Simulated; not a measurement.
## Pd/AlN/Re: the effect of an inserted layer: layer spacing of the electrode, 3 atoms, electrode Pd fcc(111)

PBE DFT, plane waves, PAW files.

Symmetry: Fm-3m, No. 225, cubic system. Conventional cell: a = 3.940 Å, b = 3.940 Å, c = 3.940 Å, α = 90.00°, β = 90.00°, γ = 90.00°. Nearest to Pd lie 12 Pd at 2.79 Å.

Step by step:

```
step  energy less that of the first step (eV)  largest force component (eV/Å)  pressure (GPa)  volume (Å³)
   1                                   0.0000                          0.0000            0.67        45.87
   2                                  -0.0002                          0.0000            0.07        46.04
   3                                  -0.0002                          0.0000            0.21        46.00
  4*                                  -0.0003                          0.0000            0.21        46.00
```

Relaxation steps marked * repeat the geometry before them on a plane-wave basis chosen anew for their cell, so energy and pressure can jump there.

The run keeps the 36 symmetry operations that it works with, so distortions that break them were not tested.

```
     cell as run  before  after  change
           a (Å)   2.786  2.786  -0.0 %
           b (Å)   2.786  2.786  -0.0 %
           c (Å)   6.824  6.843  +0.3 %
volume (Å³/atom)   15.29  15.33  +0.3 %
```

Final coordinates:

```cif
data_structure
_symmetry_space_group_name_H-M 'P 1'
_symmetry_Int_Tables_number 1
_cell_length_a 2.7860
_cell_length_b 2.7860
_cell_length_c 6.8429
_cell_angle_alpha 90.000
_cell_angle_beta 90.000
_cell_angle_gamma 120.000
_cell_volume 46.00
loop_
_atom_site_label
_atom_site_type_symbol
_atom_site_fract_x
_atom_site_fract_y
_atom_site_fract_z
_atom_site_occupancy
Pd1 Pd 0.00000 0.00000 0.00000 1
Pd2 Pd 0.33333 0.66667 0.33333 1
Pd3 Pd 0.66667 0.33333 0.66667 1
```

This step gave:

```
free energy  : -20918.6593 eV
Fermi energy : 18.83 eV
pressure     : 0.2099 GPa
```

What was run to get this?

The system, level and task follow from the heading and the kind of results. Meshes, cutoffs and thresholds can't be read from the results; these are the ones that the run used.

input.yaml

```yaml
crystal:
  lattice:
    - [2.786, 0.0, 0.0]
    - [-1.393, 2.4127467749, 0.0]
    - [0.0, 0.0, 6.8242814127]
  atoms:
    - { symbol: Pd, position: [0.0, 0.0, 0.0] }
    - { symbol: Pd, position: [0.3333333333, 0.6666666667, 0.3333333333] }
    - { symbol: Pd, position: [0.6666666667, 0.3333333333, 0.6666666667] }
kpoints:
  mp_grid: { grid: [18, 18, 5] }
scf:
  occupations: { method: fermi_dirac, width: 0.1 }
  max_iter: 150
hamiltonian:
  xc: pbe
relax:
  f_tol: 0.01
  max_steps: 40
  cell: { fix: [a, b, angles] }
```

The run is started by

```
$ dft run input.yaml --threads 4 --pin off --max-ram 10240MiB --backend cpu --events-out ev --progress --plain --runs-dir out
```

Cost of the run (cell relaxation, PBE, Pd, 3 atoms, k-mesh 18×18×5, cutoff 420 eV): 9.6 s of wall time on 4 threads of Arm Neoverse V1, shared host.

[Logs are printed without paths, hosts, clocks, repeated set-up lines and the standing remarks that a program may print on its own settings, such as how far it seeks lower states.]

[Hosts, paths, dates, database ids (printed as entryN), source tags and the programs' standing remarks are cut or masked in the printed files.]
